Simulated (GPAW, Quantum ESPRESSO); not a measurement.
# Tunnelling between two Pt(111) faces across 6 Å of vacuum: conductance per area from the transmission at normal incidence

Two flat platinum faces separated by a few ångströms of vacuum are the limiting case of a nearly closed contact. A transmission calculation at normal incidence is cheap, while one over the whole surface zone is not, so it is tempting to get the conductance per area from the single value and a law for oblique electrons. The first attempt below contains an error, which is found and corrected further on.

| quantity | symbol | value | unit | origin |
| --- | --- | --- | --- | --- |
| work function of Pt(111), from a free slab | $\phi$ | 5.682 | eV | computed [1] |
| gap between the outermost atomic planes | $g$ | 6.000 | Å | computed [2] |
| spacing of the atomic layers | $d$ | 2.292 | Å | computed [2] |
| area of the surface cell | $A$ | 6.825 | Å² | computed [2] |
| transmission at zero parallel momentum, Fermi level | $T_0$ | 6.000×10⁻⁷ | – | computed [2] |
| length of a parallel wavevector of the mesh | $q$ | 0.3730 | 1/Å | computed [2] |

[1] Computed: GPAW 26.7.0, PAW setups; slab in vacuum.

[2] Computed: Quantum ESPRESSO 7.5, transmission by pwcond, lead and junction from one cell; plane-wave DFT, PBEsol, GBRV ultrasoft pseudopotentials.

Constants: $\hbar^2/2m_0$ = 3.81 eV Å²; $G_0$ = 7.7481×10⁻⁵ S.

## How oblique electrons decay

The surfaces are periodic, so the parallel wavevector $k$ is conserved up to a reciprocal vector of the surface. Only the slowest-decaying part of the wave is kept here, the one without such a vector. In a flat barrier of height $\phi$ above the Fermi level, the Schrödinger equation makes this part decay at the rate $\sqrt{\kappa^2+k^2}$, with $\kappa=\sqrt{2m_0\phi}/\hbar$. Motion along the surface uses up energy that is then missing for the motion across.

The transmission contains the square of the amplitude. If the matching of metal and vacuum waves is taken to be the same at every $k$, then

$$T(k)=T_0\exp\left[-2s\left(\sqrt{\kappa^2+k^2}-\kappa\right)\right].$$

The barrier is taken to start at the jellium edges, half a layer spacing outside each outermost atomic plane, so that $s=g-d$. The gap, the layer spacing and the cell area are the geometry given to the junction calculation, not results of it. The work function comes from a slab treated with the PBE functional and with a slightly smaller surface cell, while the junction is treated with PBEsol; $\phi$ is therefore only an approximate barrier height for this junction.

The decay constant is

$$\kappa=\sqrt{\frac{\phi}{\hbar^2/2m_0}}=\sqrt{\frac{5.682\ \text{eV}}{3.81\ \text{eV Å}^2}}=1.221\ \text{Å}^{-1},$$

and the width is

$$s=6.000\ \text{Å}-2.292\ \text{Å}=3.708\ \text{Å}.$$

At the wavevector $q=0.3730\ \text{Å}^{-1}$ the decay rate rises by

$$\sqrt{1.221^2+0.3730^2}-1.221=0.05570\ \text{Å}^{-1},$$

which gives

$$T(q)=6.000\times10^{-7}\times\exp(-2\times3.708\times0.05570)=3.97\times10^{-7}.$$

## From transmission to conductance

Each surface cell contributes the conductance quantum times the zone mean $\bar T$ of the transmission. At $q$ the transmission is still of the order of $T_0$, so the value at the centre is taken for the whole zone:

$$\bar T=6.000\times10^{-7}\times1=6.00\times10^{-7}.$$

With $1\ \text{Å}^{-2}=10^{20}\ \text{m}^{-2}$, the conductance per area becomes

$$\frac{G}{A}=\frac{G_0\bar T}{A}=\frac{7.7481\times10^{-5}\ \text{S}\times6.00\times10^{-7}}{6.825\ \text{Å}^2}\times10^{20}=6.81\times10^{8}\ \text{S/m}^2.$$

## A mean that equals the maximum

This result says that the conductance of a given area is the number of cells times $G_0T_0$, however steeply the transmission falls with $k$. But $T(k)$ is largest at the centre, and at $q$ it has already lost a third. The mean of such a function must lie below its maximum. The fault is the factor 1, which treats oblique states as if they decayed no faster than the normal one.

The proper factor comes from integrating over $k$. With $u=\sqrt{\kappa^2+k^2}$ and $k\,dk=u\,du$, the number of fully counted channels per area is

$$\int\frac{d^2k}{4\pi^2}\,\frac{T(k)}{T_0}=\frac{1}{2\pi}\int_\kappa^\infty u\,e^{-2s(u-\kappa)}\,du=\frac{\kappa}{4\pi s}\left(1+\frac{1}{2\kappa s}\right).$$

The integral runs to infinity instead of stopping at the zone edge. Since the zone holds one channel per cell area, multiplying by $A$ gives the share $f$ of the zone that conducts, counted as if it all had the transmission $T_0$. With $2\kappa s=9.055$, $1/(2\kappa s)=0.1104$ and $4\pi s=46.60\ \text{Å}$,

$$f=\frac{1.221\times(1+0.1104)}{46.60}\times6.825=0.199.$$

The corrected mean and conductance are

$$\bar T=T_0f=6.000\times10^{-7}\times0.199=1.19\times10^{-7},$$

$$\frac{G}{A}=\frac{7.7481\times10^{-5}\ \text{S}\times1.19\times10^{-7}}{6.825\ \text{Å}^2}\times10^{20}=1.35\times10^{8}\ \text{S/m}^2.$$

## Is the starting value typical?

Everything now hangs on $T_0$, which enters in direct proportion. Only its leading digit is known; the zeros behind the 6 are padding, so rounding alone leaves the conductance uncertain by several per cent. Whether $T_0$ has a plausible size can be tested by asking how wide a rectangular barrier of full height would have to be to give it, with $T_0=\exp(-2\kappa s_\text{eff})$:

$$s_\text{eff}=\frac{-\ln(6.000\times10^{-7})}{2\times1.221\ \text{Å}^{-1}}=5.87\ \text{Å}.$$

This is 2.16 Å more than the distance between the jellium edges. The rounding of $T_0$ is far too small to explain the excess, and so is the uncertainty of $\phi$, which would have to be more than twice as large to give this $T_0$ across the width $s$. The wave at the centre of the zone gets through far less easily than the barrier alone would explain.

## Against the full transmission calculation

The reference is a plane-wave density-functional calculation of the transmission, with the zone mean summed over its mesh.

| quantity | model | reference value | unit | model less reference |
| --- | --- | --- | --- | --- |
| transmission at the chosen wavevector | 3.97×10⁻⁷ | 0.00775 (a) | – | −0.00775 (factor 5.1×10⁻⁵) |
| zone mean; reference: weighted sum over the whole mesh | 1.19×10⁻⁷ | 0.00294 (a) | – | −0.00294 (factor 4.0×10⁻⁵) |

(a) Full calculation, as in [2].

Both estimates are too low, by factors of about 20,000 at $q$ and 25,000 in the mean. The uncorrected mean would lie slightly nearer the reference, but only because its error happens to push upwards; the correction stands. The points nearest the centre show where this arises.

Computed transmission at the points of the mesh nearest the centre (computed: Quantum ESPRESSO 7.5, transmission by pwcond, lead and junction from one cell; plane-wave DFT, PBEsol, GBRV ultrasoft pseudopotentials):

| ∣k∣ (1/Å) | weight | T | open channels |
| --- | --- | --- | --- |
| 0 | 0.006944 | 6.000×10⁻⁷ | 2 |
| 0.2154 | 0.04167 | 0.02063 | 2 |
| 0.3730 | 0.04167 | 0.007751 | 1 |
| 0.4307 | 0.04167 | 0.009692 | 2 |
| 0.5698 | 0.08333 | 0.004820 | 1 |
| 0.6461 | 0.04167 | 0.004763 | 2 |
| 0.7461 | 0.04167 | 0.002295 | 1 |
| 0.7765 | 0.08333 | 0.003551 | 2 |

Between the centre and the next point the transmission does not fall but jumps by a factor of more than 30,000. Two channels are open at both points, so the difference lies in how well the states couple to the vacuum.

Symmetry offers an explanation, which is argued here. At the centre, states built from s, p and d orbitals are either fully symmetric about the threefold axis or come in degenerate pairs. The Fermi level of platinum lies near the top of the d bands, where such pairs occur, and the two open channels fit one. A pair of this kind cannot couple to the uniform vacuum wave that the model keeps. It gets across only through wave components carrying a reciprocal vector of the surface, and these decay much faster, in line with the large $s_\text{eff}$. Away from the centre the symmetry is lowered and the slow wave becomes available. The assumption that fails is therefore equal matching at every $k$.

The law for oblique electrons fares much better once the centre is set aside. Along the points at 0.2154, 0.4307 and 0.6461 Å⁻¹, all with two channels, the transmission roughly halves at each step. The exponential gives a drop to about two thirds and then to about half, so the computed fall is similar, though somewhat steeper. The reference mean divided by the transmission at the first of these points is about 0.14; the same ratio in the model is about 0.23. The metal's bands do disturb the smooth fall: at 0.3730 Å⁻¹ only one channel is open, and the transmission is lower than at 0.4307 Å⁻¹. Among the points listed, such irregularities amount to tens of per cent. This does not hold out to the zone edge: around the corners of the zone the transmission is smaller by powers of ten than at the first ring of points, and at the corners themselves, where the metal has no open channel, it vanishes. The exponential knows nothing of closed channels, but it too gives little transmission there, and these points add next to nothing to the mean.

The reference sum has its own uncertainty. The centre, a single mesh point, carries a weight of 0.006944, so a conducting spot of one fifth of the zone holds about thirty mesh points and is reasonably sampled. The dark region at the centre, which lies inside the first ring of points, is not. The first ring of points supplies roughly three tenths of the sum, so a finer mesh could plausibly shift the mean by tens of per cent, which leaves the verdict unchanged. The self-consistent calculation behind the reference also gave a warning of large negative density. A second plane-wave calculation, with another program and PAW potentials, gives nearly the same mean and is likewise dark at the centre, so the warning hardly bears on a discrepancy of this size. Since it uses the same cell and the same mesh, it does not test the sampling.

For this gap, then, a conducting share of one to two tenths of the zone is a fair picture, but the conductance of $1.35\times10^{8}\ \text{S/m}^2$ is not usable. Scaled by the factor found for the zone mean, the full calculation corresponds to about $3\times10^{12}\ \text{S/m}^2$, carried almost entirely by electrons that do not arrive at normal incidence.

Wall times in the study that this comes from, which may hold more runs than are used here (Pt), on shared hosts:

| program | run | level | atoms | k-mesh | cutoff | hardware | wall time |
| --- | --- | --- | --- | --- | --- | --- | --- |
| Quantum ESPRESSO's pw.x | SCF | PBEsol | 18 | 10×10×1 | 40 Ry | 4 MPI ranks of Arm Neoverse V2 | 4.2 min |
| Quantum ESPRESSO's pwcond.x | transmission | PBEsol | 18 | – | – | 4 MPI ranks of Arm Neoverse V2 | 1.9 min |

Each time is that of one step. Some steps read the files of earlier runs, which need not all be listed here.
